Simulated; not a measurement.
Consider CrI2 (1T sheet).

The cell holds 3 atoms: 1 Cr and 2 I. Its edges and angles: a = 3.847 Å, b = 3.847 Å, c = 30.583 Å, α = 90.0°, β = 90.0°, γ = 120.0°. Vacuum lies along c.

```xyz
3
Lattice="0.0000 2.7201 2.7201 2.7201 -2.7201 0.0000 17.6570 17.6570 -17.6570" Properties=species:S:1:pos:R:3
Cr    5.5978    5.5978   -5.5978
I     8.3143    5.5942   -5.5942
I     5.6014    5.6014   -2.8813
```

The structure was relaxed with PBE. The structure was generated from a model, not taken from a measurement. The runs that relaxed it are not among those shown. The program's search for lower electronic states was switched off, so nothing shows that the state found is the lowest. Spin-orbit coupling is left out unless a run names it. PAW set soft_2, made with PBE.

A constrained-RPA run (non-magnetic PBE; Cr t2g, bands v2 to c1, 6×6×1 mesh, medium accuracy) builds 3 functions on bands 1.0 eV wide, with 4.0 electrons in the window. The bare on-site interaction is 15.8 eV and the bare J 0.55 eV.

**Question.** What U and J survive the screening?

On the Cr t2g shell, U = 2.77 eV (17 % of the bare value), U′ = 1.97 eV, J = 0.38 eV.

The parent state is non-magnetic and the interaction static (zero frequency); U depends on the window and the orbitals, so it belongs to this model alone. A model of the t2g bands alone assumes low spin; where the ion is high-spin, as for many Cr, Mn, Fe and Co compounds, the eg bands are needed too.

Run time: 5.6 min on 4 threads of Arm Neoverse V1, shared host (SCF and constrained RPA, PBE, CrI2, 3 atoms, k-mesh 6×6×1, cutoff 420 eV, screening k-mesh 6×6×1).

[Paths, hosts, dates, memory and timing lines, banners, echoed tables and standing remarks are left out of the program output.]

[Logs are printed without paths, hosts, clocks, repeated set-up lines and the standing remarks that a program may print on its own settings, such as how far it seeks lower states.]

[Runs of the session that timed out or met a known fault of the program may be left out.]

[Hosts, paths, dates, database ids (printed as entryN), source tags and the programs' standing remarks are cut or masked in the printed files.]
